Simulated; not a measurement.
# Simulated STM of Pt(100)-(2x1)-Au surface alloy, part 2 of 4

Aim: Tersoff-Hamann images and vacuum spectra of Pt(100)-(2x1)-Au surface alloy.

Plane-wave DFT, PBE-D3(BJ), built-in PAW (the session's first sound run).

So far, work function, upper face (eV): step 2 (relaxation) 5.45.

### Step 3. Band densities for the images

This step: plane-wave DFT, PBE-D3(BJ), built-in PAW; Tersoff-Hamann images.

In the Tersoff-Hamann model the current follows the density of the states between the Fermi level and the bias, at the tip's place. That density is a faint tail, so the mesh is dense, empty bands are added and converged tightly, and narrow windows give the spectrum.

The input, input.yaml:

```yaml
crystal:
  lattice:
    - [5.5437171645, 0.0, 0.0]
    - [0.0, 2.7718585823, 0.0]
    - [0.0, 0.0, 23.18]
  atoms:
    - { symbol: Pt, position: [0.25, 0.5, 0.3666954271] }
    - { symbol: Pt, position: [0.75, 0.5, 0.3666954271] }
    - { symbol: Pt, position: [0.0, 0.0, 0.4512510785] }
    - { symbol: Pt, position: [0.5, 0.0, 0.4512510785] }
    - { symbol: Pt, position: [0.2535300533, 0.5, 0.5364123802] }
    - { symbol: Pt, position: [0.7464699467, 0.5, 0.5364123802] }
    - { symbol: Pt, position: [0.0, 0.0, 0.6189528233] }
    - { symbol: Au, position: [0.5, 0.0, 0.6300390172] }
kpoints:
  mp_grid: { grid: [12, 22, 1] }
hamiltonian:
  xc: pbe
  dispersion: d3bj
scf:
  occupations: { method: fermi_dirac, width: 0.05 }
  convergence: { dr2_threshold: 1.0e-09 }
  n_extra_bands: 18
efield:
  axis: 3
  dipole_correction: true
  ramp_position: 0.97
  ramp_width: 0.06
output:
  band_densities:
    - { e_range: [-0.2, 0] }
    - { e_range: [-0.7, 0] }
    - { e_range: [-1.5, 0] }
    - { e_range: [0, 0.2] }
    - { e_range: [0, 0.7] }
    - { e_range: [0, 1.5] }
    - { e_range: [-2.0, -1.8] }
    - { e_range: [-1.8, -1.6] }
    - { e_range: [-1.6, -1.4] }
    - { e_range: [-1.4, -1.2] }
    - { e_range: [-1.2, -1.0] }
    - { e_range: [-1.0, -0.8] }
    - { e_range: [-0.8, -0.6] }
    - { e_range: [-0.6, -0.4] }
    - { e_range: [-0.4, -0.2] }
    - { e_range: [0.2, 0.4] }
    - { e_range: [0.4, 0.6] }
    - { e_range: [0.6, 0.8] }
    - { e_range: [0.8, 1.0] }
    - { e_range: [1.0, 1.2] }
    - { e_range: [1.2, 1.4] }
    - { e_range: [1.4, 1.6] }
    - { e_range: [1.6, 1.8] }
    - { e_range: [1.8, 2.0] }
  band_residual_tolerance: 0.0001
  dos: { projected: true, e_range: [-5, 4] }
  write_potential: true
  write_density: true
  volumetric_format: npy
```

Run with:

```sh
dft run input.yaml --threads 4 --pin off --max-ram 6144MiB --backend cpu --events-out ev --progress --plain --runs-dir out
```

Numbers of over 12 decimals in the logs are rounded to 6 here.

Output:

```text
[...]
Crystal: 8 atoms, lattice volume = 356.193 Å³
Basis set: ecut = 420 eV, 6983 PW (Γ)
Bands: 91, of which v1, the nominal top of the filled ones, is band 73 counted from 1 (72 counted from 0)
Symmetry: 4 space group operations
[...]
k-points: 84 of 264
[...]
SCF iter   1: F=—  HF=-100811.672008 eV  |F-HF|=—  |Δ(HF+E_count)|=         —  Δρ=8.35e-3  dr2=1.28e0  ethr=1.77e-3  p=0.016 e·Å  D=8.16e-3 V/Å  ΔV_dip=-0.19 eV  dr2_dipole=1.06e-2  V_vac-E_F(+/−)=5.02/5.21 eV  ⟨swp⟩=8.0  Hψ=33217  notcnv=0  defer=348
[...]
SCF iter  15: F=-100811.611066 eV  HF=-100811.611066 eV  |F-HF|=3.64e-10  |Δ(HF+E_count)|=  5.82e-11  Δρ=1.71e-7  dr2=2.32e-10  ethr=1.00e-12  p=0.016 e·Å  D=7.91e-3 V/Å  ΔV_dip=-0.18 eV  dr2_dipole=9.43e-12  V_vac-E_F(+/−)=5.48/5.66 eV  ⟨swp⟩=18.8  Hψ=32232  notcnv=0
SCF 1 converged in 15 iterations: F = -100811.611066 eV  dr2 = 2.32e-10
[...]
SCF converged after 15 iterations
Free energy (F): -100811.611066 eV
[...]
Internal energy: -100811.479677 eV  (E = F + TS)
E sigma→0 (E₀):  -100811.545372 eV
Entropy (-TS):   -0.131389 eV (-16.424 meV/atom)
Fermi energy:    4.207486 eV
Dipole field:    D = 0.007910 V/Å  (p = 0.015571 e·Å, saw-weighted, corrected)
Work function:   Φ+ = 5.4751 eV   Φ− = 5.6585 eV
[...]
--- Band table (eV; the first three rows and the last of 84) ---
  k-point 0: bands = [... 69 lower, 3.9122, 3.9851, 4.2227, 4.3183, 4.3261, 4.3643, 4.4703, 5.0690, ... 14 higher]
  k-point 1: bands = [... 69 lower, 3.8345, 3.8622, 4.1137, 4.2340, 4.2776, 4.4061, 4.5494, 5.3282, ... 14 higher]
  k-point 2: bands = [... 69 lower, 3.7295, 3.7732, 3.9204, 4.0565, 4.1881, 4.4575, 4.9590, 5.8289, ... 14 higher]
  k-point 83: bands = [... 69 lower, 4.2272, 4.3414, 4.4011, 6.5015, 6.8829, 6.8936, 6.9018, 7.7852, ... 14 higher]
--- Band densities, each state counted as filled ---
  window                                       electrons  max residual (eV)  cut levels
  e_range: [-0.2, 0]                            2.992424             4.2e-6           0
  e_range: [-0.7, 0]                            9.015152             4.2e-6           0
  e_range: [-1.5, 0]                           19.742424             4.2e-6           0
  e_range: [0, 0.2]                             2.719697             2.8e-5           0
  e_range: [0, 0.7]                             5.250000             3.8e-5           0
  e_range: [0, 1.5]                             7.181818             4.1e-5           0
  e_range: [-2, -1.8]                           2.537879             2.9e-6           0
  e_range: [-1.8, -1.6]                         2.477273             2.8e-6           0
  e_range: [-1.6, -1.4]                         2.553030             3.0e-6           0
  e_range: [-1.4, -1.2]                         2.560606             2.7e-6           0
  e_range: [-1.2, -1]                           2.606061             2.8e-6           0
  e_range: [-1, -0.8]                           2.833333             3.0e-6           0
  e_range: [-0.8, -0.6]                         2.803030             3.0e-6           0
  e_range: [-0.6, -0.4]                         2.348485             3.0e-6           0
  e_range: [-0.4, -0.2]                         2.219697             3.1e-6           0
  e_range: [0.2, 0.4]                           1.363636             3.5e-5           0
  e_range: [0.4, 0.6]                           0.689394             3.5e-5           0
  e_range: [0.6, 0.8]                           0.613636             3.8e-5           0
  e_range: [0.8, 1]                             0.537879             3.5e-5           0
  e_range: [1, 1.2]                             0.515152             4.1e-5           0
  e_range: [1.2, 1.4]                           0.590909             3.7e-5           0
  e_range: [1.4, 1.6]                           0.439394             4.3e-5           0
  e_range: [1.6, 1.8]                           0.492424             4.7e-5           0
  e_range: [1.8, 2]                             0.545455             4.6e-5           0
```

It took 2.1 min on 4 threads of Arm Neoverse V1, shared host; peak memory 2.8 GiB.

The column dr2 measures how far the density is from self-consistency, as an energy; F and HF (Harris–Foulkes) agree once it is small.

This step gave:

```yaml
energy_at_zero_smearing: -100811.5454 eV
work_function_upper_face: 5.475 eV
work_function_lower_face: 5.658 eV
dipole_along_the_normal: 0.01557 e·Å
decay_constant_at_minus_0p2_v: 1.254 Å⁻¹
decay_constant_at_minus_0p7_v: 1.288 Å⁻¹
decay_constant_at_minus_1p5_v: 1.328 Å⁻¹
decay_constant_at_plus_0p2_v: 1.238 Å⁻¹
decay_constant_at_plus_0p7_v: 1.196 Å⁻¹
decay_constant_at_plus_1p5_v: 1.149 Å⁻¹
step_between_the_vacuum_levels: -0.1834 eV
```

Tip height over the top atom over a1 and a2. Constant current at the density 5.293e-05 e/Å^3, sample bias -0.2 V.

Values in Å, 12 rows by 16 columns, each cell a mean:
```
3.02 3.01 3.00 2.99 3.01 3.04 3.07 3.10 3.11 3.10 3.07 3.03 3.00 2.99 3.00 3.01
3.01 3.00 2.99 2.98 2.99 3.02 3.06 3.09 3.10 3.08 3.05 3.02 2.99 2.98 2.99 3.00
2.99 2.98 2.97 2.96 2.97 3.00 3.04 3.07 3.08 3.06 3.03 3.00 2.97 2.96 2.97 2.98
2.96 2.95 2.94 2.94 2.95 2.98 3.02 3.04 3.05 3.04 3.01 2.97 2.94 2.94 2.94 2.96
2.94 2.93 2.92 2.92 2.93 2.96 3.00 3.03 3.04 3.02 2.99 2.96 2.92 2.92 2.93 2.94
2.93 2.92 2.91 2.91 2.92 2.95 2.99 3.02 3.03 3.01 2.98 2.95 2.91 2.91 2.92 2.93
2.94 2.93 2.92 2.91 2.93 2.96 2.99 3.02 3.03 3.02 2.99 2.95 2.92 2.91 2.92 2.93
2.95 2.95 2.93 2.93 2.94 2.97 3.01 3.04 3.05 3.03 3.00 2.97 2.93 2.93 2.94 2.95
2.98 2.97 2.96 2.95 2.96 2.99 3.03 3.06 3.07 3.05 3.02 2.99 2.96 2.95 2.96 2.97
3.00 2.99 2.98 2.97 2.99 3.02 3.05 3.08 3.09 3.08 3.05 3.01 2.98 2.97 2.98 2.99
3.01 3.01 3.00 2.99 3.00 3.03 3.07 3.10 3.11 3.09 3.06 3.03 2.99 2.99 3.00 3.01
3.02 3.02 3.00 3.00 3.01 3.04 3.08 3.10 3.11 3.10 3.07 3.03 3.00 3.00 3.01 3.02
```
Columns: a1 from 0 to 0.95; rows upwards: a2 from 0 to 0.95.

Tip height over the top atom over a1 and a2. Constant current at the density 1.258e-06 e/Å^3, sample bias -0.2 V.

Values in Å, 12 rows by 16 columns, each cell a mean:
```
4.476 4.477 4.481 4.489 4.504 4.521 4.536 4.548 4.551 4.546 4.534 4.518 4.499 4.487 4.480 4.477
4.472 4.474 4.478 4.486 4.501 4.517 4.533 4.544 4.548 4.543 4.531 4.515 4.496 4.484 4.477 4.473
4.467 4.469 4.473 4.482 4.497 4.513 4.529 4.541 4.545 4.539 4.526 4.510 4.492 4.480 4.472 4.469
4.462 4.463 4.468 4.475 4.491 4.507 4.523 4.535 4.539 4.533 4.521 4.505 4.486 4.474 4.467 4.462
4.457 4.459 4.463 4.471 4.487 4.504 4.520 4.531 4.535 4.530 4.517 4.501 4.482 4.470 4.462 4.458
4.455 4.457 4.461 4.469 4.485 4.502 4.518 4.529 4.533 4.528 4.515 4.499 4.480 4.468 4.460 4.456
4.456 4.458 4.462 4.470 4.486 4.503 4.519 4.530 4.534 4.528 4.516 4.500 4.481 4.469 4.461 4.457
4.460 4.461 4.466 4.474 4.490 4.506 4.522 4.534 4.537 4.532 4.519 4.503 4.485 4.472 4.465 4.461
4.465 4.466 4.471 4.479 4.494 4.510 4.526 4.538 4.542 4.536 4.524 4.508 4.490 4.477 4.470 4.466
4.470 4.472 4.476 4.484 4.500 4.516 4.532 4.543 4.547 4.542 4.529 4.513 4.495 4.483 4.475 4.472
4.475 4.476 4.480 4.488 4.503 4.520 4.535 4.546 4.550 4.545 4.533 4.517 4.499 4.486 4.479 4.475
4.477 4.478 4.482 4.490 4.505 4.522 4.537 4.548 4.552 4.547 4.535 4.519 4.500 4.488 4.481 4.477
```
Columns: a1 from 0 to 0.95; rows upwards: a2 from 0 to 0.95.

Tip height over the top atom over a1 and a2. Constant current at the density 3.132e-06 e/Å^3, sample bias -0.7 V.

Values in Å, 12 rows by 16 columns, each cell a mean:
```
4.500 4.498 4.495 4.494 4.499 4.510 4.521 4.530 4.534 4.529 4.519 4.508 4.497 4.494 4.496 4.499
4.497 4.495 4.493 4.492 4.497 4.507 4.518 4.528 4.531 4.526 4.516 4.505 4.494 4.492 4.493 4.496
4.493 4.491 4.488 4.487 4.493 4.503 4.514 4.524 4.528 4.522 4.513 4.501 4.490 4.487 4.488 4.492
4.488 4.486 4.483 4.482 4.487 4.498 4.509 4.519 4.522 4.517 4.508 4.496 4.485 4.482 4.484 4.486
4.484 4.482 4.480 4.479 4.484 4.494 4.506 4.516 4.519 4.514 4.504 4.492 4.482 4.479 4.480 4.483
4.482 4.480 4.478 4.477 4.482 4.492 4.504 4.514 4.517 4.512 4.502 4.490 4.480 4.477 4.478 4.481
4.483 4.481 4.479 4.478 4.483 4.493 4.505 4.514 4.518 4.513 4.503 4.491 4.481 4.478 4.479 4.482
4.486 4.484 4.482 4.481 4.486 4.496 4.508 4.518 4.521 4.516 4.506 4.494 4.484 4.481 4.482 4.485
4.491 4.489 4.486 4.485 4.490 4.501 4.512 4.521 4.525 4.520 4.510 4.499 4.488 4.485 4.486 4.489
4.496 4.494 4.491 4.490 4.495 4.505 4.517 4.526 4.530 4.525 4.515 4.503 4.493 4.490 4.491 4.494
4.499 4.497 4.495 4.493 4.498 4.509 4.520 4.529 4.533 4.528 4.518 4.507 4.496 4.493 4.495 4.498
4.501 4.499 4.496 4.495 4.500 4.510 4.522 4.531 4.535 4.530 4.520 4.508 4.498 4.495 4.496 4.499
```
Columns: a1 from 0 to 0.95; rows upwards: a2 from 0 to 0.95.

Tip height over the top atom over a1 and a2. Constant current at the density 2.721e-04 e/Å^3, sample bias -1.5 V.

Ten even steps from '_' (2.92 Å) to '@' (3.09 Å):
```
####**++====++**%%@@@@@@%%**++====++**##
####**++======**%%@@@@@@%%**======++**##
##**++==----==**##%%@@%%##**==----==++**
****++==------++**%%%%%%**++------==++**
**++==--::::--==**######**==--::::--==++
++++==::....::--++**##**++--::....::==++
====--::......--==++**++==--......::--==
====--..____..::==++++++==::..____..--==
==--::..______::--==++==--::______..::--
==--::..______::--==++==--::______..::--
==--::..______::--==++==--::______..::--
====--..____..::==++++++==::..____..--==
====--::......--==++**++==--......::--==
++++==::....::--++**##**++--::....::==++
**++==--::::--==**######**==--::::--==++
****++==------++**%%%%%%**++------==++**
##**++==----==**##%%@@%%##**==----==++**
####**++======**%%@@@@@@%%**======++**##
####**++====++**%%@@@@@@%%**++====++**##
####**++====++**%%@@@@@@%%**++====++**##
```
Columns: a1 from 0 to 0.95; rows upwards: a2 from 0 to 0.95.

Density over a1 and a2. Constant height 4.5 Å over the top atom, sample bias +0.2 V.

Ten even steps from '_' (8.37 × 1e-7 e/Å³) to '@' (9.66 × 1e-7 e/Å³):
```
----------==++**%%@@@@@@%%**++==--------
--::::::----++**%%@@@@@@%%**++----::::::
::::::::::--==**##%%@@%%##**==--::::::::
::::::::::--==++##%%%%%%##++==--::::::::
..........::--++**##%%##**++--::........
............--==++######++==--..........
__________..::==++******++==::..________
__________..::--++++**++++--::..________
____________..--==++**++==--..__________
____________..--==++++++==--..__________
____________..--==++**++==--..__________
__________..::--++++**++++--::..________
__________..::==++******++==::..________
............--==++######++==--..........
..........::--++**##%%##**++--::........
::::::::::--==++##%%%%%%##++==--::::::::
::::::::::--==**##%%@@%%##**==--::::::::
--::::::----++**%%@@@@@@%%**++----::::::
----------==++**%%@@@@@@%%**++==--------
----------==++##%%@@@@@@%%##++==--------
```
Columns: a1 from 0 to 0.95; rows upwards: a2 from 0 to 0.95.

Local density of states 4 A over the top atom against energy, zero at the Fermi level; values in e/(Å³ eV):

| energy (eV) | mean over the cell | over Au (atom 8) | over Pt (atom 7) |
| --- | --- | --- | --- |
| -1.90 | 5.3e-6 | 9.3e-6 | 2.8e-6 |
| -1.70 | 5.6e-6 | 9.4e-6 | 2.8e-6 |
| -1.50 | 8.2e-6 | 1.3e-5 | 4.4e-6 |
| -1.30 | 8.9e-6 | 1.2e-5 | 7.1e-6 |
| -1.10 | 8.9e-6 | 1.1e-5 | 7.8e-6 |
| -0.90 | 1.2e-5 | 1.2e-5 | 1.5e-5 |
| -0.70 | 1.4e-5 | 1.1e-5 | 1.9e-5 |
| -0.50 | 1.4e-5 | 1.6e-5 | 1.4e-5 |
| -0.30 | 1.2e-5 | 1.6e-5 | 1.1e-5 |
| -0.10 | 2.2e-5 | 2.7e-5 | 2.1e-5 |
| 0.10 | 1.5e-5 | 1.7e-5 | 1.6e-5 |
| 0.30 | 2.3e-5 | 2.7e-5 | 2.3e-5 |
| 0.50 | 1.6e-5 | 2.0e-5 | 1.3e-5 |
| 0.70 | 2.4e-5 | 2.8e-5 | 2.1e-5 |
| 0.90 | 3.6e-5 | 4.5e-5 | 3.2e-5 |
| 1.10 | 2.7e-5 | 3.5e-5 | 2.2e-5 |
| 1.30 | 4.5e-5 | 5.3e-5 | 4.1e-5 |
| 1.50 | 4.3e-5 | 5.2e-5 | 3.8e-5 |
| 1.70 | 4.8e-5 | 6.0e-5 | 4.1e-5 |
| 1.90 | 4.8e-5 | 6.5e-5 | 3.7e-5 |

States from -0.2 to 0 eV. Table of planar mean of the window's density by height over the top atom:

| height over the top atom (Å) | planar mean of the window's density (e/Å³) |
| --- | --- |
| 1.50 | 0.00171 |
| 1.75 | 9.9e-4 |
| 2.00 | 5.6e-4 |
| 2.25 | 3.1e-4 |
| 2.50 | 1.7e-4 |
| 2.75 | 9.7e-5 |
| 3.00 | 5.3e-5 |
| 3.25 | 2.9e-5 |
| 3.50 | 1.6e-5 |
| 3.75 | 8.3e-6 |
| 4.00 | 4.5e-6 |
| 4.25 | 2.4e-6 |
| 4.50 | 1.3e-6 |
| 4.75 | 6.7e-7 |
| 5.00 | 3.5e-7 |
| 5.25 | 1.9e-7 |
| 5.50 | 9.8e-8 |
| 5.75 | 5.2e-8 |
| 6.00 | 2.7e-8 |
| 6.25 | 1.4e-8 |
| 6.50 | 7.7e-9 |
| 6.75 | 4.1e-9 |
| 7.00 | 2.2e-9 |

Projected DOS per atom over height of the atomic layer and energy from the Fermi level. Layers: Pt2 Pt2 Pt2 PtAu from below.

Values in states/eV, 22 rows by 4 columns, each cell a mean:
```
0.14 0.16 0.17 0.18
0.16 0.18 0.20 0.14
0.17 0.20 0.22 0.16
0.18 0.20 0.20 0.16
0.20 0.24 0.25 0.19
0.22 0.26 0.22 0.22
0.27 0.27 0.25 0.26
0.38 0.28 0.28 0.28
0.56 0.49 0.51 0.34
1.83 1.92 1.71 1.07
1.41 1.56 1.54 1.12
2.33 1.48 1.46 1.59
2.17 1.19 1.45 1.61
2.03 0.91 1.55 1.64
2.00 1.22 1.23 2.08
2.32 1.09 1.18 2.20
1.41 0.81 0.93 1.95
2.01 2.01 1.85 2.13
1.44 1.64 1.75 2.03
1.21 1.49 1.51 1.95
1.17 1.33 1.29 1.63
0.95 1.19 1.10 1.32
```
Columns: height of the atomic layer (Å) from 8.5 to 14.5; rows upwards: energy from the Fermi level (eV) from -4.97 to 3.92.

Band density in the ca plane at fractional y = 0.000, with atoms of Pt and Au within 0.2 Å of it.

Ten steps, logarithmic in the rise over the least value, from '0' (0.00 Å⁻³) to '9' (0.17 Å⁻³), each cell a mean:
```
00111101479997410025899875310000000000000000
00112211368886311114787764210000000000000000
01122221145654111111355543210000000000000000
01122221122331111111123332110000000000000000
01122111245653111111124322110000000000000000
00111111368886311111246643210000000000000000
00011002589997410001357754310000000000000000
00011002589998410001357654310000000000000000
00111111479997311100257743210000000000000000
01111111357775211111135532210000000000000000
01122111123432112111122222110000000000000000
01122221123442111111234433210000000000000000
01122211257775211113566654210000000000000000
00111111479997410015898875310000000000000000
00011001479997410026899875310000000000000000
```
Columns run along c (16.0 Å, from fractional 0.28 to 0.97 of the cell), rows up along a (5.5 Å). Atoms in or near the plane, at fractional coordinates: Pt at (0.45, 0.00), Pt at (0.45, 0.50), Pt at (0.62, 0.00), Au at (0.63, 0.50).

Band density in the ca plane at fractional y = 0.000, with atoms of Pt and Au within 0.2 Å of it.

Values in Å⁻³, 8 rows by 16 columns, each cell a mean:
```
0.00 0.01 0.01 0.19 0.30 0.02 0.01 0.26 0.29 0.04 0.00 0.00 0.00 0.00 0.00 0.00
0.01 0.01 0.01 0.03 0.04 0.01 0.01 0.03 0.05 0.01 0.00 0.00 0.00 0.00 0.00 0.00
0.01 0.01 0.01 0.05 0.08 0.01 0.01 0.01 0.05 0.01 0.00 0.00 0.00 0.00 0.00 0.00
0.00 0.01 0.01 0.20 0.31 0.02 0.00 0.04 0.14 0.03 0.00 0.00 0.00 0.00 0.00 0.00
0.00 0.01 0.01 0.15 0.25 0.02 0.00 0.03 0.13 0.02 0.00 0.00 0.00 0.00 0.00 0.00
0.01 0.02 0.01 0.02 0.04 0.01 0.01 0.01 0.02 0.01 0.00 0.00 0.00 0.00 0.00 0.00
0.00 0.01 0.01 0.06 0.10 0.01 0.01 0.07 0.10 0.02 0.00 0.00 0.00 0.00 0.00 0.00
0.00 0.01 0.01 0.23 0.36 0.03 0.01 0.34 0.36 0.05 0.00 0.00 0.00 0.00 0.00 0.00
```
Columns run along c (16.0 Å, from fractional 0.28 to 0.97 of the cell), rows up along a (5.5 Å). Atoms in or near the plane, at fractional coordinates: Pt at (0.45, 0.00), Pt at (0.45, 0.50), Pt at (0.62, 0.00), Au at (0.63, 0.50).

Band density in the ca plane at fractional y = 0.000, with atoms of Pt and Au within 0.2 Å of it.

Ten steps, logarithmic in the rise over the least value, from '0' (0.0 Å⁻³) to '9' (1.2 Å⁻³), each cell a mean:
```
00112112578887410036999985310000000000000000
01122222357875311114688764210000000000000000
01233322134543112212456543210000000000000000
01233322112321112221123332100000000000000000
01233322134543112221134433210000000000000000
01122222357875311211356654210000000000000000
00112112478887410101477765310000000000000000
00111112588888510001578765310000000000000000
01122222467876311111367764210000000000000000
01223322246764212221245543210000000000000000
01233332123432112221123332110000000000000000
01233322123432112221244432110000000000000000
01223322246764212113577653210000000000000000
01122212468886411125899875310000000000000000
00111112588988510037999986310000000000000000
```
Columns run along c (16.0 Å, from fractional 0.28 to 0.97 of the cell), rows up along a (5.5 Å). Atoms in or near the plane, at fractional coordinates: Pt at (0.45, 0.00), Pt at (0.45, 0.50), Pt at (0.62, 0.00), Au at (0.63, 0.50).

By hand: a state at energy E under a flat barrier decays with κ = 0.512 √(barrier in eV) Å⁻¹. For the window at +0.2 V the mean barrier is 5.48 − (+0.10) = 5.38 eV, so κ = 1.19 Å⁻¹ for states at the zone centre; the fit gives 1.24 Å⁻¹. It is larger, as for states with momentum along the surface, which decay faster.

Over the biases and setpoints the corrugation runs from 0.057 to 0.26 Å.

(Continued in part 3 of 4.)

[Logs are printed without paths, hosts, clocks, repeated set-up lines and the standing remarks that a program may print on its own settings, such as how far it seeks lower states.]

[Hosts, paths, dates, database ids (printed as entryN), source tags and the programs' standing remarks are cut or masked in the printed files.]
